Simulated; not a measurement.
# TiSi (model cell, started as CsCl type): following an unstable mode, part 2 of 2

Which phase does TiSi (model cell, started as CsCl type) fall into along its unstable mode, and how much energy does it gain?

DFT PBEsol, scalar-relativistic, plane waves, PAW.

So far, highest frequency on the path or at a solved wavevector (cm⁻¹): step 2 (phonons on a q mesh) 305. Also lowest frequency on the path (cm⁻¹): step 2 -194.

The structure was built from a prototype and need not be the compound's stable phase.

### 4. The mode frozen in, largest atomic shift 0.32 Å

The atoms are moved along the unstable eigenvector, the largest shift by 0.32 Å, with the cell fixed.

Contents of input.yaml:

```yaml
crystal:
  lattice:
    - [-3.0785452698, 0.0, 0.0]
    - [0.0, -3.0785452698, -3.0785452698]
    - [0.0, -3.0785452698, 3.0785452698]
  atoms:
    - { symbol: Ti, position: [0.0, 0.0544270569, 0.0] }
    - { symbol: Ti, position: [0.0, 0.4455729431, 0.5] }
    - { symbol: Si, position: [0.5, -0.0735003549, 0.5] }
    - { symbol: Si, position: [0.5, 0.5735003549, 0.0] }
kpoints:
  mp_grid: { grid: [12, 8, 8] }
hamiltonian:
  xc: pbesol
scf:
  occupations: { method: methfessel_paxton, width: 0.15 }
output:
  forces: true
  stress: true
  eigenvalues: true
```

Started as:

```console
$ dft run input.yaml --threads 4 --pin off --max-ram 7168MiB --backend cpu --events-out ev --progress --plain --runs-dir out
```

Numbers of over 12 decimals in the logs are rounded to 6 here.

The program printed:

```text
[...]
Crystal: 4 atoms, lattice volume = 58.353 Å³
Basis set: ecut = 420 eV, 1139 PW (Γ), exchange–correlation on 48×60×60 points (8 copies of the dense FFT grid, shifted against one another)
Bands: 20, of which v1, the nominal top of the filled ones, is band 16 counted from 1 (15 counted from 0)
Symmetry: 8 space group operations
[...]
k-points: 175 of 768
[...]
--- Band table (eV; the first three rows and the last of 175) ---
  k-point 0: bands = [... 12 lower, 11.4131, 11.6480, 12.2379, 13.9044, 14.0671, 14.8069, 15.1682, 15.3128]
  k-point 1: bands = [... 12 lower, 11.6566, 11.6975, 12.2527, 13.9568, 14.0038, 14.3201, 15.0671, 15.1514]
  k-point 2: bands = [... 12 lower, 11.5698, 11.7096, 12.6897, 13.5538, 13.8824, 14.1074, 14.4998, 15.0611]
  k-point 174: bands = [... 12 lower, 9.7299, 9.7299, 12.2115, 12.2115, 14.1014, 14.1014, 14.4500, 14.4500]
[key lines of the parts left out:]
SCF converged after 6 iterations
Free energy (F): -6192.486300 eV
Fermi energy:    13.346772 eV
P = ⅓ Tr σ = -1.7804 GPa (-17.804 kbar)
```

Wall time 2.3 s (4 threads of Arm Neoverse V2, shared host); peak memory 0.46 GiB.

This step gave:

```
pressure                         : -1.780 GPa
energy from the undistorted cell : -74.47 meV/atom
```

The energy, extrapolated to zero smearing, is -74.47 meV/atom against the undistorted cell.

The run ends at a pressure of -1.78 GPa, with forces up to 0.27 eV/Å.

### 5. Energy along the mode, all amplitudes (two of the runs are shown above)

An imaginary frequency means negative curvature, so the energy should fall and then rise again as anharmonic terms take over.

This step gave:

```
depth at the lowest point sampled  : 74.47 meV/atom
largest atomic shift at that point : 0.32 Å
```

The energy from the parent by largest atomic shift:

| largest atomic shift (Å) | energy from the parent (meV/atom) |
| --- | --- |
| 0.000 | 0 |
| 0.040 | -3.02 |
| 0.080 | -11.5 |
| 0.140 | -30.3 |
| 0.220 | -57.9 |
| 0.320 | -74.5 |
| 0.450 | -37.4 |
| 0.600 | 103 |

Displacement at unit largest shift by atom:

| atom | x (Å) | y (Å) | z (Å) | size |
| --- | --- | --- | --- | --- |
| Ti1 | 0.000 | -0.524 | -0.524 | 0.741 |
| Ti2 | 0.000 | 0.524 | 0.524 | 0.741 |
| Si3 | 0.000 | 0.707 | 0.707 | 1.000 |
| Si4 | 0.000 | -0.707 | -0.707 | 1.000 |

The lowest of the steps tried is at 0.32 Å, 74.5 meV/atom below the parent; the bottom of the well need not coincide with a step.

### 6. Relaxation from the frozen mode

Starting from the lowest point found, all atoms and the cell are let go, so that strain and other modes of the same symmetry can join in.

input.yaml: that of step 4 with these lines changed.

```diff
@@ -20 +20,6 @@
   eigenvalues: true
+relax:
+  adjacent_minimum: "off"
+  f_tol: 0.002
+  max_steps: 120
+  cell: { stress_tol: 0.03 }
```

The program printed:

```text
[...]
Crystal: 4 atoms, lattice volume = 58.353 Å³
Basis set: ecut = 420 eV, 1139 PW (Γ), exchange–correlation on 48×60×60 points (8 copies of the dense FFT grid, shifted against one another)
Bands: 20, of which v1, the nominal top of the filled ones, is band 16 counted from 1 (15 counted from 0)
Symmetry: 8 space group operations
[...]
k-points: 175 of 768
[...]
SCF iter   1: F=—  HF=-6192.494330 eV  |F-HF|=—  |Δ(HF+E_count)|=         —  Δρ=6.55e-3  dr2=2.50e-2  ethr=1.77e-3  ⟨swp⟩=5.2  Hψ=16325  notcnv=0
[...]
SCF iter   6: F=-6192.486300 eV  HF=-6192.486300 eV  |F-HF|=5.90e-8  |Δ(HF+E_count)|=   2.22e-7  S|Δr|=    0.00e0  Δρ=1.01e-5  dr2=7.67e-8  ethr=3.13e-10  ⟨swp⟩=5.5  Hψ=15039  notcnv=0
SCF 1 converged in 6 iterations: F = -6192.486300 eV  dr2 = 7.67e-8
[...]
relax step   1: F+E_penalty+E_count = -6192.48630001 eV  Δ(F+E_penalty+E_count) = +0.000e0 eV  max|allowed force component| = 1.915e-1 eV/Å  Δτ_max = 0.0000 Å  P = -1.780 GPa  Ω = 58.353 Å³  (6 SCF iters, dr2 threshold 1.00e-7 eV, accepted)
Crystal: 4 atoms, lattice volume = 57.119 Å³
Basis set: ecut = 420 eV, 1111 PW (Γ), exchange–correlation on 48×60×60 points (8 copies of the dense FFT grid, shifted against one another)
[...]
SCF iter   6: F=-6192.539599 eV  HF=-6192.539599 eV  |F-HF|=1.24e-8  |Δ(HF+E_count)|=   2.04e-7  S|Δr|=    0.00e0  Δρ=8.14e-6  dr2=2.56e-8  ethr=1.25e-9  ⟨swp⟩=5.8  Hψ=15899  notcnv=0
SCF 2 converged in 6 iterations: F = -6192.539599 eV  dr2 = 2.56e-8
relax step   2: F+E_penalty+E_count = -6192.53959867 eV  Δ(F+E_penalty+E_count) = -5.330e-2 eV  max|allowed force component| = 1.499e-2 eV/Å  Δτ_max = 0.0308 Å  P = +1.061 GPa  Ω = 57.119 Å³  energy of the carried Pulay correction = +1.903e-4 eV  (6 SCF iters, dr2 threshold 4.00e-7 eV, accepted)
Crystal: 4 atoms, lattice volume = 55.299 Å³
Basis set: ecut = 420 eV, 1081 PW (Γ), exchange–correlation on 48×60×60 points (8 copies of the dense FFT grid, shifted against one another)
[...]
SCF iter   6: F=-6192.602177 eV  HF=-6192.602177 eV  |F-HF|=1.38e-8  |Δ(HF+E_count)|=   5.80e-7  S|Δr|=    0.00e0  Δρ=1.25e-5  dr2=5.75e-8  ethr=1.25e-9  ⟨swp⟩=7.0  Hψ=17465  notcnv=0
SCF 3 converged in 6 iterations: F = -6192.602177 eV  dr2 = 5.75e-8
relax step   3: F+E_penalty+E_count = -6192.60217688 eV  Δ(F+E_penalty+E_count) = -6.258e-2 eV  max|allowed force component| = 3.892e-1 eV/Å  Δτ_max = 0.0496 Å  P = +6.282 GPa  Ω = 55.299 Å³  energy of the carried Pulay correction = +4.783e-4 eV  (6 SCF iters, dr2 threshold 4.00e-7 eV, accepted)
[... from here on, the SCF cycles and remarks between the steps are left out ...]
relax step   4: F+E_penalty+E_count = -6192.67209128 eV  Δ(F+E_penalty+E_count) = -6.991e-2 eV  max|allowed force component| = 4.008e-1 eV/Å  Δτ_max = 0.0173 Å  P = +6.884 GPa  Ω = 55.018 Å³  energy of the carried Pulay correction = +5.236e-4 eV  (6 SCF iters, dr2 threshold 4.00e-7 eV, accepted)
relax step   5: F+E_penalty+E_count = -6192.83831394 eV  Δ(F+E_penalty+E_count) = -1.662e-1 eV  max|allowed force component| = 9.914e-2 eV/Å  Δτ_max = 0.0459 Å  P = +3.725 GPa  Ω = 55.595 Å³  energy of the carried Pulay correction = +4.308e-4 eV  (6 SCF iters, dr2 threshold 4.00e-7 eV, accepted)
relax step   6: F+E_penalty+E_count = -6192.85115379 eV  Δ(F+E_penalty+E_count) = -1.284e-2 eV  max|allowed force component| = 2.250e-1 eV/Å  Δτ_max = 0.0820 Å  P = +0.550 GPa  Ω = 56.927 Å³  energy of the carried Pulay correction = +2.202e-4 eV  (6 SCF iters, dr2 threshold 4.00e-7 eV, accepted)
relax step   7: F+E_penalty+E_count = -6192.85818315 eV  Δ(F+E_penalty+E_count) = -7.029e-3 eV  max|allowed force component| = 1.088e-1 eV/Å  Δτ_max = 0.0589 Å  P = -2.237 GPa  Ω = 57.673 Å³  energy of the carried Pulay correction = +1.043e-4 eV  (5 SCF iters, dr2 threshold 4.00e-7 eV, accepted)
relax step   8: F+E_penalty+E_count = -6192.87008435 eV  Δ(F+E_penalty+E_count) = -1.190e-2 eV  max|allowed force component| = 1.997e-2 eV/Å  Δτ_max = 0.0179 Å  P = +1.250 GPa  Ω = 56.285 Å³  energy of the carried Pulay correction = +3.210e-4 eV  (5 SCF iters, dr2 threshold 4.00e-7 eV, accepted)
relax step   9: F+E_penalty+E_count = -6192.87210614 eV  Δ(F+E_penalty+E_count) = -2.022e-3 eV  max|allowed force component| = 7.177e-3 eV/Å  Δτ_max = 0.0031 Å  P = -0.279 GPa  Ω = 56.902 Å³  energy of the carried Pulay correction = +2.240e-4 eV  (4 SCF iters, dr2 threshold 4.00e-7 eV, accepted)
relax step  10: F+E_penalty+E_count = -6192.87222797 eV  Δ(F+E_penalty+E_count) = -1.218e-4 eV  max|allowed force component| = 7.785e-4 eV/Å  Δτ_max = 0.0007 Å  P = +0.007 GPa  Ω = 56.791 Å³  energy of the carried Pulay correction = +2.415e-4 eV  (3 SCF iters, dr2 threshold 2.53e-7 eV, accepted)
relax step  11: F+E_penalty+E_count = -6192.87392771 eV  Δ(F+E_penalty+E_count) = -1.700e-3 eV  max|allowed force component| = 1.262e-3 eV/Å  Δτ_max = 0.0000 Å  P = +0.089 GPa  Ω = 56.791 Å³  stress off target by 1.33e-1 GPa  SCF on the basis re-selected at this cell (its energy is not comparable with the rows above)  (6 SCF iters)
relax step  12: F+E_penalty+E_count = -6192.87394519 eV  Δ(F+E_penalty+E_count) = -1.749e-5 eV  max|allowed force component| = 1.599e-4 eV/Å  Δτ_max = 0.0007 Å  P = +0.003 GPa  Ω = 56.828 Å³  energy of the carried Pulay correction = -6.467e-6 eV  (4 SCF iters, dr2 threshold 4.41e-8 eV, accepted)
[...]
SCF iter   5: F=-6192.873952 eV  HF=-6192.873952 eV  |F-HF|=6.37e-12  |Δ(HF+E_count)|=  1.09e-11  S|Δr|=    0.00e0  Δρ=1.51e-7  dr2=1.02e-11  ethr=1.00e-12  ⟨swp⟩=5.0  Hψ=14266  notcnv=0
SCF 13 converged in 5 iterations: F = -6192.873952 eV  dr2 = 1.02e-11
relax step  13: F+E_penalty+E_count = -6192.87395159 eV  Δ(F+E_penalty+E_count) = -6.398e-6 eV  max|allowed force component| = 1.464e-4 eV/Å  Δτ_max = 0.0000 Å  P = +0.003 GPa  Ω = 56.828 Å³  stress off target by 5.51e-3 GPa  SCF on the basis re-selected at this cell (its energy is not comparable with the rows above)  (5 SCF iters)
[...]
SCF converged after 5 iterations
[...]
Free energy (F): -6192.873952 eV
[...]
Internal energy: -6192.873462 eV  (E = F + TS)
E sigma→0 (E₀):  -6192.873829 eV
Entropy (-TS):   -0.000490 eV (-0.122 meV/atom)
Fermi energy:    13.752469 eV
[...]
--- Forces (eV/Å), atoms counted from 1 ---
  atom   1  Ti     0.00000000    -0.00013704    -0.00013704
  atom   2  Ti    -0.00000000     0.00013704     0.00013704
  atom   3  Si     0.00000000    -0.00014639    -0.00014639
  atom   4  Si    -0.00000000     0.00014639     0.00014639
  max |Σ_I F_I| component: 1.39e-17 eV/Å
--- Stress (GPa, compression-positive) ---
       -0.002081       0.000000       0.000000
        0.000000       0.005156       0.000353
        0.000000       0.000353       0.005156
  P = ⅓ Tr σ = 0.0027 GPa (0.027 kbar)
--- Band table (eV; the first three rows and the last of 175) ---
  k-point 0: bands = [... 12 lower, 11.6152, 12.1370, 12.3297, 13.6450, 13.9654, 15.6269, 15.9099, 15.9282]
  k-point 1: bands = [... 12 lower, 11.8081, 12.0636, 12.2505, 13.3332, 14.0285, 15.6488, 15.8919, 15.9376]
  k-point 2: bands = [... 12 lower, 11.6507, 11.6574, 12.5151, 12.9293, 14.2338, 15.5720, 15.8624, 15.9537]
  k-point 174: bands = [... 12 lower, 11.1362, 11.1362, 12.7586, 12.7586, 14.2759, 14.2759, 14.2949, 14.2949]
--- Relaxed structure (11 steps of the walk, 11 accepted, 2 SCFs on fresh bases) ---
  F+E_penalty+E_count = -6192.87395159 eV   max|allowed force component| = 1.464e-4 eV/Å   (the final SCF, on the basis selected at the relaxed cell)
  cell:  # Å, volume = 56.8278 Å³
    - [-2.657993, 0, 0]
    - [0, -3.271150, -3.271150]
    - [0, -3.267960, 3.267960]
  atoms:
    - { symbol: Ti, position: [0, 0.067412, 0.0] }
    - { symbol: Ti, position: [0, 0.432588, 0.500000] }
    - { symbol: Si, position: [0.500000, -0.075102, 0.5] }
    - { symbol: Si, position: [0.500000, 0.575102, 0.0] }
```

It took 35 s on 4 threads; peak memory 0.49 GiB.

The steps of the relaxation:

| step | energy less that of the first step (eV) | largest force component (eV/Å) | pressure (GPa) | volume (Å³) |
| --- | --- | --- | --- | --- |
| 1 | 0.0000 | 0.1915 | -1.78 | 58.35 |
| 2 | -0.0533 | 0.0150 | 1.06 | 57.12 |
| 3 | -0.1159 | 0.3892 | 6.28 | 55.30 |
| 4 | -0.1858 | 0.4008 | 6.88 | 55.02 |
| 5 | -0.3520 | 0.0991 | 3.72 | 55.59 |
| 6 | -0.3649 | 0.2250 | 0.55 | 56.93 |
| 7 | -0.3719 | 0.1088 | -2.24 | 57.67 |
| 8 | -0.3838 | 0.0200 | 1.25 | 56.29 |
| 9 | -0.3858 | 0.0072 | -0.28 | 56.90 |
| 10 | -0.3859 | 0.0008 | 0.01 | 56.79 |
| 11* | -0.3876 | 0.0013 | 0.09 | 56.79 |
| 12 | -0.3876 | 0.0002 | 0.00 | 56.83 |
| 13* | -0.3877 | 0.0001 | 0.00 | 56.83 |

Relaxation steps marked * repeat the geometry before them on a plane-wave basis chosen anew for their cell, so energy and pressure can jump there.

The run keeps the 8 symmetry operations that it works with, so distortions that break them were not tested.

| cell as run | before | after | change |
| --- | --- | --- | --- |
| a (Å) | 3.079 | 2.658 | -13.7 % |
| b (Å) | 4.354 | 4.626 | +6.3 % |
| c (Å) | 4.354 | 4.622 | +6.2 % |
| volume (Å³/atom) | 14.59 | 14.21 | -2.6 % |

The atoms that moved most (Å, as changes of fractional coordinates times the final cell):

| atom | dx | dy | dz | length |
| --- | --- | --- | --- | --- |
| Ti2 | 0.000 | 0.042 | 0.042 | 0.060 |
| Ti1 | 0.000 | -0.042 | -0.042 | 0.060 |
| Si4 | 0.000 | -0.005 | -0.005 | 0.007 |
| Si3 | 0.000 | 0.005 | 0.005 | 0.007 |

This step gave:

- pressure: 0.002744 GPa
- volume per atom: 14.21 Å³

The distorted start has space group Pmma; the relaxation ends in Pmma.

### 7. Modes of the new phase, k-mesh 12×8×8

A relaxed structure may still be a saddle point, so its zone-centre modes are computed. No field response is asked, since the mesh shows no gap.

input.yaml, the sections that differ from step 6:

```yaml
crystal:
  lattice:
    - [-2.6579933792, 0.0, 0.0]
    - [0.0, -3.2711502885, -3.2711502885]
    - [0.0, -3.2679601402, 3.2679601402]
  atoms:
    - { symbol: Ti, position: [0.0, 0.0674124459, 0.0] }
    - { symbol: Ti, position: [0.0, 0.4325875541, 0.5] }
    - { symbol: Si, position: [0.5, -0.0751018057, 0.5] }
    - { symbol: Si, position: [0.5, 0.5751018057, 0.0] }
output:
  eigenvalues: true
phonons:
  method: dfpt
# kpoints, hamiltonian, scf: as in step 6
# relax: removed
```

The program printed:

```text
zone centre: on kpoints.mp_grid the ground state, and the responses unless they are solved on pairs of k-points, stand on 238 of the mesh's 768 k-points, reduced under 2 symmetry operations, with k and −k counted as one. Each operation leaves every solved displacement unchanged or reverses it
[...]
Crystal: 4 atoms, lattice volume = 56.828 Å³
Basis set: ecut = 420 eV, 1105 PW (Γ), exchange–correlation on 36×64×64 points (8 copies of the dense FFT grid, shifted against one another)
Bands: 20, of which v1, the nominal top of the filled ones, is band 16 counted from 1 (15 counted from 0)
Symmetry: 8 space group operations
k-points: 238 of 768 (irreducible under 2 space group operations, time reversal used)
[...]
SCF iter   1: F=—  HF=-6192.879521 eV  |F-HF|=—  |Δ(HF+E_count)|=         —  Δρ=6.37e-3  dr2=1.82e-2  ethr=1.77e-3  ⟨swp⟩=5.2  Hψ=48560  notcnv=0
automatic band count: the SCF goes on with 24 bands, as 20 were too few: they end inside the smearing window of the response
[...]
SCF iter   2: F=—  HF=-6192.875728 eV  |F-HF|=—  |Δ(HF+E_count)|=   3.79e-3  S|Δr|=    0.00e0  Δρ=3.44e-3  dr2=6.80e-3  ethr=5.70e-5  ⟨swp⟩=1.0  Hψ=7628  notcnv=0
[...]
SCF iter   9: F=-6192.873952 eV  HF=-6192.873952 eV  |F-HF|=1.82e-12  |Δ(HF+E_count)|=  1.82e-12  S|Δr|=    0.00e0  Δρ=3.74e-8  dr2=5.53e-13  ethr=1.00e-12  ⟨swp⟩=8.3  Hψ=24218  notcnv=0
SCF 1 converged in 9 iterations: F = -6192.873952 eV  dr2 = 5.53e-13
[...]
DFPT response loops at Γ: preconditioner auto → Kerker (q_TF=auto, 2.479 Å⁻¹) (partly filled bands, converged f_vac=0.000); β = 1.00, the filter's whole step (`scf.mixing.beta` (0.50) is not read by the response loops under this deck's `scf.mixing.preconditioner`; to damp them name `kerker` or `kerker_dos`, under which they read `scf.mixing.beta`, and type it under 1.00, their step now; both keys bind the ground state too); Broyden in place of MSR1
SCF converged after 9 iterations
[...]
Free energy (F): -6192.873952 eV
[...]
Internal energy: -6192.873462 eV  (E = F + TS)
E sigma→0 (E₀):  -6192.873829 eV
Entropy (-TS):   -0.000490 eV (-0.122 meV/atom)
Fermi energy:    13.752470 eV
[...]
--- Band table (eV; the first three rows and the last of 238) ---
  k-point 0: bands = [... 12 lower, 11.6152, 12.1370, 12.3298, 13.6450, 13.9654, 15.6269, 15.9099, 15.9282, ... 4 higher]
  k-point 1: bands = [... 12 lower, 11.8081, 12.0636, 12.2505, 13.3332, 14.0285, 15.6488, 15.8919, 15.9376, ... 4 higher]
  k-point 2: bands = [... 12 lower, 11.6507, 11.6574, 12.5151, 12.9293, 14.2338, 15.5720, 15.8624, 15.9537, ... 4 higher]
  k-point 237: bands = [... 12 lower, 11.1362, 11.1362, 12.7586, 12.7586, 14.2759, 14.2759, 14.2949, 14.2949, ... 4 higher]
--- Phonons (Γ-DFPT): 4 representative perturbations + reference, on 238 of 768 k-points (Σ response iterations 12) ---
  k mesh reduced under 2 symmetry operations, with k and −k counted as one. Each operation leaves every solved displacement unchanged or reverses it
  ASR residual: 8.436e-6 → 0.000e0 eV/Å²; symmetrization residual: 1.212e-6 eV/Å²
  ASR residual per site (eV/Å²): 7.77e-6 7.77e-6 8.44e-6 8.44e-6
  Γ frequencies (cm⁻¹): -71.98 -57.25 0.00 0.00 0.00 94.95 207.74 232.34 263.70 324.75 347.28 356.71
  non-analytic LO–TO correction: not included (Born effective charges unavailable; polar crystals: no LO–TO splitting at Γ)
```

Wall time 31 s (4 threads); peak memory 1.3 GiB.

This step gave:

* sum-rule residual before enforcement: 8.44e-6 eV/Å²
* point group: mmm
* highest optical mode at the zone centre (no LO-TO term): 356.7 cm⁻¹
* lowest optical zone-centre mode: -71.98 cm⁻¹

Patterns of degenerate modes are one choice out of their space. Modes at Γ, with each element's share of the kinetic energy (negative means imaginary):

| mode | frequency (cm⁻¹) | symmetry | Ti % | Si % |
| --- | --- | --- | --- | --- |
| 1 | -72.0 | B3g | 99 | 1 |
| 2 | -57.2 | B2g | 51 | 49 |
| 3 | 0.0 | acoustic | 63 | 37 |
| 4 | 0.0 | acoustic | 63 | 37 |
| 5 | 0.0 | acoustic | 63 | 37 |
| 6 | 95.0 | Ag | 76 | 24 |
| 7 | 207.7 | B3g | 1 | 99 |
| 8 | 232.3 | B2u | 37 | 63 |
| 9 | 263.7 | B3u | 37 | 63 |
| 10 | 324.8 | B2g | 49 | 51 |
| 11 | 347.3 | Ag | 24 | 76 |
| 12 | 356.7 | B1u | 37 | 63 |

Displacements in mode 1 (-72.0 cm⁻¹), the largest set to 1:
```
Ti1  1.00  0.00  0.00
Ti2 -1.00  0.00  0.00
Si3 -0.11  0.00  0.00
Si4  0.11  0.00  0.00
```

Displacements in mode 7 (207.7 cm⁻¹), the largest set to 1:
```
Ti1 -0.07  0.00  0.00
Ti2  0.07  0.00  0.00
Si3 -1.00  0.00  0.00
Si4  1.00  0.00  0.00
```

Before it was imposed, the acoustic sum rule was missed by 8.4e-6 eV/Å². Small misses are needed for a sound result but don't prove that mesh and cutoff are converged. The lowest optical mode is imaginary, 72.0i cm⁻¹, so the energy falls along it.

### 8. Results

| Item | Value |
| --- | --- |
| unstable mode of the parent | q = (0, -0.5, -0.5), 191i cm⁻¹ |
| depth at the lowest point sampled | 74.5 meV/atom |
| largest atomic shift at that point | 0.32 Å |
| space group reached (within 0.01 Å) | Pmma |
| energy gained over the parent (first relaxation, on the mesh of the frozen mode) | 171 meV/atom |
| volume per atom, phase reached | 14.2 Å³ |
| lowest optical zone-centre mode, phase reached | -72.0 cm⁻¹ |
| highest optical mode at the zone centre (no LO-TO term), phase reached | 357 cm⁻¹ |

**Reading.** Along this mode the structure falls into Pmma, 171 meV/atom below the parent. At the parent's cell the well is 74.47 meV/atom deep on the steps tried, with its lowest point at a shift of 0.32 Å. Relaxing atoms and cell changes the gain by +96.89 meV/atom against the lowest step (energies at zero smearing). The new phase still has an imaginary mode at the zone centre of its cell, so it is a saddle point on the way to a lower structure. Of the 4 patterns followed to their end from this parent, this one ends 98.8 meV/atom above the lowest, Cmmm. Each path keeps the symmetry of its pattern, so a lower phase may lie along a pattern not tried. With no gap, or one that is small against the smearing, the frequencies hang on the k mesh and the smearing, most of all near Kohn anomalies. The starting cell was built on a prototype and not taken from a measurement, so the phase need not exist.

[Logs are printed without paths, hosts, clocks, repeated set-up lines and the standing remarks that a program may print on its own settings, such as how far it seeks lower states.]

[Hosts, paths, dates, database ids (printed as entryN), source tags and the programs' standing remarks are cut or masked in the printed files.]
